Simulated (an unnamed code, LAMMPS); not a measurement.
# Molecular dynamics of glassy 68SiO2-14MgO-11ZnO-7BaO (mol %) (75 atoms), part 2 of 2

Wanted: a short trajectory of glassy 68SiO2-14MgO-11ZnO-7BaO (mol %) (75 atoms) with its pair distributions.

unnamed code; Kohn-Sham DFT, PBE, PAW (set soft_2), plane waves.

The cell: 19 Si, 4 Mg, 3 Zn, 2 Ba and 47 O. The quench rate of 25 K/ps far exceeds what a furnace or splat quench reaches. The starting topology of bonds comes from the classical model. Sampling is at Γ alone, for a cell whose shortest periodic width is 10 Å. The levels lack spin–orbit coupling.

So far. Step 3 (Dynamics at 300 K): Over the second half of 327 fs the temperature averages 296 K with swings of 15 K r.m.s. The conserved energy stays within 0.079 meV/atom, peak to peak. From first frame to last Ba has the largest mean square displacement, 0.15 Å² at the end; the farthest move is 0.53 Å. Over this window the atoms only vibrate about their places. The run spans 0.33 ps, too short for its means to be equilibrium values.

## 4. Distances and neighbours late in the run

The g(r) is a mean over the second half; what follows it is taken at the last frame.

Density 2.98 g/cm³, 13.77 Å³ an atom.

Mean of 14 frames. g(r), total and by pair (bins of 0.2 Å):

```tsv
r (Å)	total	O-O	O-Si	O-Mg	O-Zn	O-Ba	Si-Si
1.50	0.68	0.00	2.12	0.00	0.00	0.00	0.00
1.70	3.46	0.00	10.85	0.00	0.07	0.00	0.00
1.90	0.62	0.00	0.00	5.21	5.46	0.00	0.00
2.10	0.33	0.00	0.00	3.65	1.68	0.00	0.00
2.30	0.10	0.00	0.00	0.95	0.71	0.06	0.00
2.50	0.62	1.28	0.00	0.23	0.66	2.21	0.00
2.70	1.91	4.40	0.00	0.02	0.80	2.62	0.02
2.90	0.69	1.00	0.02	0.20	0.15	1.77	1.38
3.10	0.83	0.75	0.15	0.49	0.44	0.63	4.04
3.30	0.83	1.03	0.33	0.52	1.08	0.31	1.41
3.50	0.93	0.65	1.30	0.54	0.50	0.84	0.03
3.70	0.94	0.80	1.57	0.62	0.39	0.54	0.02
3.90	1.02	0.72	1.56	1.17	1.09	0.71	0.41
4.10	1.22	0.66	2.08	1.50	1.86	0.84	0.50
4.30	1.23	0.73	1.79	1.90	1.72	1.03	1.33
4.50	1.10	0.95	1.03	1.68	1.99	1.12	1.64
4.70	0.99	0.99	0.84	0.91	1.03	1.54	1.94
4.90	0.95	1.15	0.52	0.82	0.86	2.15	1.15
```

Bonds by pair of elements; cutoffs follow the first minimum of g(r), held within bounds set by covalent radii, and pairs that aren't listed don't count as bonded:

```tsv
pair A-B	cutoff (Å)	bonds	mean length (Å)	spread (Å)	shortest (Å)	B about A	A about B
O-Si	2.12	76	1.65	0.04	1.56	1.62	4
O-Mg	2.73	19	2.04	0.14	1.83	0.404	4.75
O-Zn	2.23	10	1.97	0.084	1.84	0.213	3.33
O-Ba	3.29	13	2.81	0.228	2.46	0.277	6.5
```

The cutoff for O-Zn falls short of the minimum of g(r), so counts run low and odd coordinations can be artefacts.

How many atoms have how many bonded neighbours:

```tsv
element	mean	2	3	4	5	8
Ba	6.5	0	0	0	1	1
Mg	4.75	0	0	1	3	0
O	2.51	25	20	2	0	0
Si	4	0	0	19	0	0
Zn	3.33	0	2	1	0	0
```

Bond angles (no mean is given where the spread exceeds 20°):

```tsv
angle	count	mean (°)	spread (°)
O-Si-O	114	109	5.6
O-Ba-O	38	-	-
O-Mg-O	36	-	-
Si-O-Si	29	143	11.2
Mg-O-Si	20	-	-
```

Oxygen atoms by the number of network formers (Si, P, Ge, B, Al, As, Ga) bound to them:

```tsv
network formers bound to O	O atoms	per cent
0	0	0
1	18	38.3
2	29	61.7
```

Network units: each former by its oxygen neighbours and how many of them bridge to another former:

```tsv
former	O neighbours	bridging O	atoms
Si	4	2	6
Si	4	3	6
Si	4	4	7
```

Bond length by coordination (bonds to H left out):

```tsv
element	coordination	atoms	mean bond length (Å)
Ba	5	1	2.68
Ba	8	1	2.88
Mg	4	1	1.90
Mg	5	3	2.08
O	2	25	1.66
O	3	20	2
O	4	2	2.16
Zn	3	2	1.96
Zn	4	1	1.99
```

Rings of the network by King's shortest-path rule, up to 12 atoms, one path for each pair of neighbours; H, halogens, alkali and alkaline-earth atoms are left out, and the last column divides by all other atoms, bonded or not:

```tsv
ring size (atoms)	rings	per network atom
8	2	0.029
10	4	0.058
12	6	0.087
```

The O-Si-O angle averages 109° with a spread of 6°. Counting bonds to Si alone, not to Zn, 62 % of the oxygens join two of these atoms and 38 % one. The commonest Si unit has 4 oxygens, 4 of them shared with other formers (7 of 19 atoms). Rings of 12 atoms are the most common (50 % of those counted); sizes run from 8 to 12, where the search stops.

## 5. Single point at the last frame

The last frame is solved once more, with the analyses that the dynamics left out.

The input, input.yaml:

```yaml
crystal:
  lattice:
    - [10.1084, 0.0, 0.0]
    - [0.0, 10.1084, 0.0]
    - [0.0, 0.0, 10.1084]
  atoms:
    - { symbol: Si, position: [0.27739, 0.31581, 0.67267] }
    - { symbol: Si, position: [0.26211, 0.91057, 0.63171] }
    - { symbol: Si, position: [0.18329, 0.60986, 0.63574] }
    - { symbol: Si, position: [0.24682, 0.75395, 0.07907] }
    - { symbol: Si, position: [0.55202, 0.98274, 0.70926] }
    - { symbol: Si, position: [0.79981, 0.72515, 0.86634] }
    - { symbol: Si, position: [0.70727, 0.30223, 0.07348] }
    - { symbol: Si, position: [0.3237, 0.14327, 0.25491] }
    - { symbol: Si, position: [0.563, 0.93922, 0.28926] }
    - { symbol: Si, position: [0.84615, 0.89418, 0.64167] }
    - { symbol: Si, position: [0.56827, 0.25833, 0.61491] }
    - { symbol: Si, position: [0.39384, 0.43153, 0.25025] }
    - { symbol: Si, position: [0.71766, 0.53193, 0.62261] }
    - { symbol: Si, position: [0.05377, 0.58282, 0.90726] }
    - { symbol: Si, position: [0.60046, 0.64365, 0.36954] }
    - { symbol: Si, position: [0.1534, 0.58945, 0.31944] }
    - { symbol: Si, position: [0.96035, 0.28394, 0.91502] }
    - { symbol: Si, position: [0.74841, 0.17615, 0.3628] }
    - { symbol: Si, position: [0.54347, 0.8539, 0.99851] }
    - { symbol: Mg, position: [0.40571, 0.26896, 0.99859] }
    - { symbol: Mg, position: [0.03609, 0.11049, 0.75022] }
    - { symbol: Mg, position: [0.08627, 0.09762, 0.47715] }
    - { symbol: Mg, position: [0.91078, 0.62945, 0.42689] }
    - { symbol: Zn, position: [0.84746, 0.56233, 0.15427] }
    - { symbol: Zn, position: [0.24066, 0.03583, 0.9399] }
    - { symbol: Zn, position: [0.91866, 0.30112, 0.57038] }
    - { symbol: Ba, position: [0.51014, 0.53684, 0.90384] }
    - { symbol: Ba, position: [0.99807, 0.04609, 0.15083] }
    - { symbol: O, position: [0.12211, 0.62211, 0.47789] }
    - { symbol: O, position: [0.74768, 0.64768, 0.29853] }
    - { symbol: O, position: [0.84306, 0.47041, 0.54551] }
    - { symbol: O, position: [0.50839, 0.52711, 0.31346] }
    - { symbol: O, position: [0.84847, 0.23551, 0.01435] }
    - { symbol: O, position: [0.1887, 0.63918, 0.9776] }
    - { symbol: O, position: [0.32799, 0.1243, 0.08771] }
    - { symbol: O, position: [0.42639, 0.02616, 0.307] }
    - { symbol: O, position: [0.06884, 0.15825, 0.93517] }
    - { symbol: O, position: [0.53769, 0.793, 0.35305] }
    - { symbol: O, position: [0.16243, 0.89334, 0.0578] }
    - { symbol: O, position: [0.72989, 0.45882, 0.05565] }
    - { symbol: O, position: [0.38957, 0.43125, 0.09372] }
    - { symbol: O, position: [0.9227, 0.03731, 0.62261] }
    - { symbol: O, position: [0.67671, 0.89432, 0.66107] }
    - { symbol: O, position: [0.14221, 0.24724, 0.60214] }
    - { symbol: O, position: [0.62974, 0.62082, 0.52852] }
    - { symbol: O, position: [0.58525, 0.25012, 0.98636] }
    - { symbol: O, position: [0.87487, 0.84916, 0.79939] }
    - { symbol: O, position: [0.26852, 0.48015, 0.64402] }
    - { symbol: O, position: [0.20114, 0.97823, 0.77189] }
    - { symbol: O, position: [0.66331, 0.23705, 0.48439] }
    - { symbol: O, position: [0.91584, 0.65478, 0.95921] }
    - { symbol: O, position: [0.90951, 0.18808, 0.40234] }
    - { symbol: O, position: [0.41102, 0.27938, 0.57524] }
    - { symbol: O, position: [0.2463, 0.45877, 0.31945] }
    - { symbol: O, position: [0.17787, 0.13074, 0.30557] }
    - { symbol: O, position: [0.69873, 0.01738, 0.34029] }
    - { symbol: O, position: [0.18256, 0.94529, 0.50207] }
    - { symbol: O, position: [0.8835, 0.77591, 0.54936] }
    - { symbol: O, position: [0.22201, 0.70588, 0.23119] }
    - { symbol: O, position: [0.50877, 0.94847, 0.8696] }
    - { symbol: O, position: [0.32675, 0.29977, 0.82486] }
    - { symbol: O, position: [0.41339, 0.7563, 0.03898] }
    - { symbol: O, position: [0.0672, 0.60004, 0.74867] }
    - { symbol: O, position: [0.41415, 0.274, 0.28882] }
    - { symbol: O, position: [0.63632, 0.39479, 0.66727] }
    - { symbol: O, position: [0.66713, 0.75312, 0.95846] }
    - { symbol: O, position: [0.42538, 0.9444, 0.61836] }
    - { symbol: O, position: [0.00897, 0.57104, 0.26027] }
    - { symbol: O, position: [0.91511, 0.27813, 0.76597] }
    - { symbol: O, position: [0.74578, 0.61256, 0.75998] }
    - { symbol: O, position: [0.03067, 0.43148, 0.95552] }
    - { symbol: O, position: [0.72017, 0.2562, 0.22992] }
    - { symbol: O, position: [0.59109, 0.13834, 0.72372] }
    - { symbol: O, position: [0.59333, 0.93379, 0.12745] }
    - { symbol: O, position: [0.26398, 0.74536, 0.67126] }
kpoints:
  mp_grid: { grid: [1, 1, 1] }
hamiltonian:
  xc: pbe
scf:
  occupations: { method: fermi_dirac, width: 0.025 }
output:
  forces: true
  stress: true
  populations: true
  dos:
    method: { smearing: { sigma: 0.08 } }
    de: 0.1
    projected: { site_lists: { Ba: [Ba], Mg: [Mg], O: [O], Si: [Si], Zn: [Zn] } }
  eigenvalues: true
  write_density: true
  write_potential: true
  volumetric_format: npy
  elf: true
```

Launch:

```sh
> dft run input.yaml --threads 4 --pin off --max-ram 8192MiB --backend cpu --events-out ev --progress --plain --runs-dir out
```

Numbers of over 12 decimals in the logs are rounded to 6 here.

The program printed:

```text
[...]
Crystal: 75 atoms, lattice volume = 1032.874 Å³
Basis set: ecut = 420 eV, 20197 PW (Γ), exchange–correlation on 144×144×144 points (8 copies of the dense FFT grid, shifted against one another)
Bands: 302, of which v1, the nominal top of the filled ones, is band 227 counted from 1 (226 counted from 0)
Symmetry: 1 space group operations
[...]
k-points: 1
[...]
SCF iter   1: F=—  HF=-68378.291982 eV  |F-HF|=—  |Δ(HF+E_count)|=         —  Δρ=2.01e-3  dr2=5.35e-2  ethr=1.77e-3  ⟨swp⟩=6.0  Hψ=1391  notcnv=0  defer=55
[...]
SCF iter   9: F=-68378.297903 eV  HF=-68378.297903 eV  |F-HF|=2.95e-8  |Δ(HF+E_count)|=   3.12e-7  Δρ=2.05e-6  dr2=4.50e-8  ethr=2.20e-11  ⟨swp⟩=20.0  Hψ=3048  notcnv=0
SCF 1 converged in 9 iterations: F = -68378.297903 eV  dr2 = 4.50e-8
[...]
SCF converged after 9 iterations
Free energy (F): -68378.297903 eV
[...]
Internal energy: -68378.297903 eV  (E = F + TS)
E sigma→0 (E₀):  -68378.297903 eV
Fermi energy:    5.646274 eV
[...]
--- Forces (eV/Å), atoms counted from 1 ---
  atom   1  Si     0.99371143     0.21233402    -1.03350675
  atom   2  Si     0.56395215    -0.84264356     1.29494575
  atom   3  Si    -0.55384985     2.15903474    -0.87222318
  atom   4  Si    -0.76169480     1.14799447    -0.47799300
  atom   5  Si    -0.33499697    -0.76459285     1.00726454
  atom   6  Si     0.23968350    -0.35959658    -1.00741355
  atom   7  Si     0.01583013    -0.99629064    -0.77161067
  atom   8  Si     2.22354258    -1.16347266    -1.52451799
  atom   9  Si    -0.99814121     1.36544100    -0.14603300
  atom  10  Si    -0.66128853     0.78652818     0.03605868
  atom  11  Si    -0.36191320     0.05590180    -0.68016115
  atom  12  Si    -0.84421018    -1.30772237     1.08962203
  atom  13  Si     0.50466559    -2.12479871     0.36018680
  atom  14  Si     0.78057311    -0.60522524     0.07266447
[...]
atom  74  O     -0.07160531    -0.48903081    -0.20478633
  atom  75  O      0.09997634     0.00951467    -0.71174292
  max |Σ_I F_I| component: 1.82e-4 eV/Å
--- Stress (GPa, compression-positive) ---
       -2.240271      -1.522637      -1.108509
       -1.522638       0.383782      -0.094464
       -1.108510      -0.094463       0.424637
  P = ⅓ Tr σ = -0.4773 GPa (-4.773 kbar)
--- Band table (eV) ---
[...]
--- Löwdin populations: 75 sites ---
  site symbol       q [e]
     0     Si      2.3585
     1     Si      2.3409
     2     Si      2.2421
[...]
74      O      6.8032
  spilling = 0.012166 (of n_electrons = 454.000000)
```

It took 6.8 s on 4 threads of Intel Xeon 6975P-C (Granite Rapids), shared host; peak memory 1.4 GiB.

Read from the output:

```
free energy                                      : -68378.2979 eV
free energy per atom                             : -911.7106 eV/atom
SCF cycles                                       : 9
pressure                                         : -0.4773 GPa
r.m.s. force component                           : 0.7636 eV/Å
longest force                                    : 2.936 eV/Å
Fermi energy                                     : 5.646 eV
gap (highest filled to lowest empty level) : 3.574 eV
spilling of the projection                       : 0.01217
```

Length of the force by element:

```tsv
element	coordination	atoms	mean length of the force (eV/Å)	spread	least	most
Ba	all	2	0.788	0.0657	0.723	0.854
Mg	all	4	1.19	0.0783	1.08	1.28
O	all	47	1.09	0.486	0.192	2.27
Si	all	19	1.62	0.559	0.772	2.94
Zn	all	3	0.584	0.316	0.225	0.994
```

Löwdin charges by element (they lack the spilled electrons, 0.074 e an atom on average):

```tsv
element	coordination	atoms	mean charge (e)	spread	least	most
Ba	all	2	1.88	0.0028	1.87	1.88
Mg	all	4	1.62	0.0117	1.61	1.64
O	all	47	-0.885	0.114	-1.09	-0.753
Si	all	19	1.71	0.0403	1.64	1.76
Zn	all	3	1.49	0.0086	1.48	1.50
```

States in the cell by windows of 1 eV, zero at the Fermi level; the larger projections on atomic orbitals stand beside the total:

```tsv
from (eV)	to (eV)	total	O p	Si p	Zn d
-14	-13	2.0	0.1	0.0	0.0
-13	-12	11.0	1.2	0.1	0.0
-12	-11	6.0	3.9	0.3	0.0
-11	-10	8.5	5.7	0.6	0.0
-10	-9	12.1	8.4	1.3	0.1
-9	-8	18.7	13.4	2.8	0.7
-8	-7	31.3	18.2	3.6	8.2
-7	-6	39.2	20.3	2.4	13.9
-6	-5	45.3	36.0	3.1	3.0
-5	-4	53.3	47.2	1.8	1.7
-4	-3	54.6	50.4	1.2	1.3
-3	-2	38.3	36.0	0.6	0.8
-2	-1	3.7	3.5	0.1	0.0
-1	1	0.0	0.0	0.0	0.0
1	2	2.0	0.1	0.0	0.0
2	3	2.0	0.2	0.2	0.0
3	4	10.1	0.9	1.4	0.0
4	5	22.9	1.7	4.0	0.0
```

The curve was stored every 0.10 eV, coarse against its broadening of 0.08 eV, so these counts are rough.

Between -26 and -14 eV lie 94 more states.

The stored curve holds about 418 of the 454 electrons; the rest, give or take the few that broadening carries across the Fermi level, lie in deeper levels below its range.

The levels nearest the highest filled one (over half full), pooled over k-points and spins:

```tsv
level less the highest filled one (eV)	occupation
-0.399	2
-0.369	2
-0.305	2
-0.253	2
-0.158	2
0	2
3.57	0
4.68	0
5.08	0
5.48	0
5.49	0
5.70	0
```

ELF in the ac plane at fractional y = 0.284, with atoms of Si and Mg and Zn and O within 0.2 Å of it. It is the smooth field of the valence electrons, not physical close to the nuclei.

Ten even steps from '_' (0.00) to '@' (0.85), each cell a mean:
```
::::::..__________..--====..**@@%%@@@@**::==##%%@@@@++..
..--::..____..==++==::......**@@@@@@##==....==++**==..::
..::::..____==%%@@@@%%++..__::++****==..______..::--::::
==::..____..**@@%%##@@@@++..____....________..==##%%%%##
##::______..**%%%%**@@@@++..________________--%%@@%%%%@@
##::____..::++%%@@@@%%**::__________________==@@@@****@@
==....--====----++**==....__......::::..____::##@@@@@@%%
....++##%%%%++....::========::..::====--..____::==++==--
..--%%@@@@@@%%--::##@@%%%%%%++....--==::______..........
..==@@@@%%@@%%==--%%@@++##@@##....::::::..____....______
..::##@@@@@@**::::##@@##%%@@**::--**####++..__..________
....==####**--__..++@@@@@@##--::**@@@@@@%%==__......__..
____..::::..______..==++==::__..##@@@@@@@@==__..::::::..
..____________________________..++%%@@%%##--..::==++++==
::________________::++****==..__..--==--::....--++####++
..______________..++@@@@@@@@++______..::----....--****++
________________::##@@**##@@##::__::++%%@@%%++....::--::
________________--##%%##%%@@##..__==@@@@%%@@%%--________
________________::==##%%%%##==____++@@@@##@@@@==..______
__________________..::----::..____--##@@@@@@**::________
______________________________....::==**##++::....::..__
____________________________::==****--....::++**##**==..
____________________::--::__==%%%%@@##::..++@@@@@@%%**::
......____________..==--==::**@@%%@@@@++::**@@%%@@@@##::
```
Columns run along a (10.1 Å), rows up along c (10.1 Å). Atoms in or near the plane, at fractional coordinates: Si at (0.71, 0.07), Si at (0.96, 0.92), Mg at (0.41, 0.00), Zn at (0.92, 0.57), O at (0.41, 0.58), O at (0.33, 0.82), O at (0.41, 0.29), O at (0.92, 0.77).

Electrostatic potential energy in the ac plane at fractional y = 0.284, with atoms of Si and Mg and Zn and O within 0.2 Å of it. With pseudopotentials it is smooth inside the atoms' cores, unlike the true potential.

Values in eV, 13 rows by 16 columns, each cell a mean:
```
-21   5  10  10   8  -4 -29 -13  -1 -18   0   5   5  -2 -21 -41
-19   5  10  11   0 -17   1   7   9  11  11  11  10   6 -17 -38
  5   8   9   7 -11 -32   0  10   9  10  10  11  11   5 -29 -21
  9   9   6  -8 -30 -14   6   7   2  -1   6  10  10   6 -20 -10
  6   2 -16 -17 -39 -21 -10  -5 -28 -39 -10   7   8   2 -13  -9
  0   0 -17   0   0  -4 -37 -23 -20 -31  -8   6   7  -8 -34 -29
  5   9  10  10  10  10   4   6   6   3 -18  -5   7   3 -10  -7
  9  10  11  11  11  11  11  11  11  10   3   3   4   7   8   9
 11  11  11  11  10   6 -17  -6  11  11   8   3   2   7  10  11
 10  11  11  10   8   1 -30 -15  10  11   4 -25  -8   9  10  10
  9  10  10  10   8   7   7   8  10   9   1 -22  -6   8   9   9
  8   9  10  10   9   6   2   5   8   6 -20 -41 -18   4   8   8
  4   9  10  10   7  -8 -38 -19   0 -17 -20 -35 -16 -19  -6   0
```
Columns run along a (10.1 Å; values clipped at the 3rd and 97th percentile), rows up along c (10.1 Å). Atoms in or near the plane, at fractional coordinates: Si at (0.71, 0.07), Si at (0.96, 0.92), Mg at (0.41, 0.00), Zn at (0.92, 0.57), O at (0.41, 0.58), O at (0.33, 0.82), O at (0.41, 0.29), O at (0.92, 0.77).

Mean Löwdin charges: Ba +1.88, Mg +1.62, O -0.89, Si +1.71, Zn +1.49 e (they miss 1.2 % of the electrons, so they add up to more than the cell's charge).

Local excerpt of 16 atoms (numbers count through the whole input) about O37, picked at random; x, y, z are measured from there.

```tsv
atom	x	y	z	distance (Å)	bonds	Löwdin charge (e)	Fx	Fy	Fz (eV/Å)
O37	0.00	0.00	0.00	0.00	4	-1.09	-0.58	0.86	-0.05
Si17	-1.10	1.27	-0.20	1.69	4	1.64	2.22	1.06	0.30
Mg21	-0.33	-0.48	-1.87	1.96	5	1.62	1.16	-0.44	-0.14
Zn25	1.74	-1.24	0.05	2.13	4	1.48	0.39	0.21	0.89
O33	-2.23	0.78	0.80	2.49	3	-0.84	-1.00	-0.26	1.37
Ba28	-0.72	-1.13	2.18	2.56	5	1.88	-0.47	0.14	0.53
O69	-1.55	1.21	-1.71	2.61	3	-1.00	-0.06	-0.09	-1.22
O71	-0.39	2.76	0.21	2.80	2	-0.79	-0.41	-1.26	-0.12
O49	1.34	-1.82	-1.65	2.80	3	-1.03	-0.13	0.22	-1.89
O35	2.62	-0.34	1.54	3.06	3	-1.07	-0.58	-0.05	0.59
O39	0.95	-2.68	1.24	3.10	3	-1.02	1.46	-1.74	0.01
O61	2.61	1.43	-1.12	3.18	3	-1.01	-0.67	0.00	-0.77
O44	0.74	0.90	-3.37	3.56	3	-1.03	0.38	-0.21	1.29
Mg20	3.41	1.12	0.64	3.64	4	1.62	-0.99	-0.68	-0.44
O42	-1.48	-1.22	-3.16	3.70	3	-1.04	-0.64	-1.25	-0.36
Si1	2.11	1.59	-2.65	3.74	4	1.64	0.99	0.21	-1.03
```

The column of bonds counts only the pairs O-Si within 2.12 Å, O-Mg within 2.73 Å, O-Zn within 2.23 Å, O-Ba within 3.29 Å; other neighbours, such as metal atoms beside each other in a compound, aren't counted, and periodic images can show an atom twice.

## 6. Results

```json
{
 "mean temperature, second half": "296.5 K",
 "temperature swing, second half": "15.44 K",
 "mean pressure, second half": "0.8349 GPa",
 "slope of the conserved energy against time, by least squares": "-0.0676 meV/atom/ps",
 "free energy per atom": "-911.7106 eV/atom",
 "pressure": "-0.4773 GPa",
 "r.m.s. force component": "0.7636 eV/Å",
 "gap (highest filled to lowest empty level)": "3.574 eV",
 "wall time of the 2 DFT runs": "14 min"
}
```

What this shows: Over the second half of 327 fs the temperature averages 296 K with swings of 15 K r.m.s. The conserved energy stays within 0.079 meV/atom, peak to peak. The run spans 0.33 ps, too short for its means to be equilibrium values. Counting bonds to Si alone, not to Zn, 62 % of the oxygens join two of these atoms and 38 % one. Between filled and empty levels lie 3.57 eV (at Γ alone); a semilocal functional tends to put such gaps too low. In a disordered cell it changes from sample to sample, and tail or defect levels can set it.

**Limits.** The pressure of a single frame lacks the kinetic term, about 0.30 GPa here.

[Logs are printed without paths, hosts, clocks, repeated set-up lines and the standing remarks that a program may print on its own settings, such as how far it seeks lower states.]

[Hosts, paths, dates, database ids (printed as entryN), source tags and the programs' standing remarks are cut or masked in the printed files.]
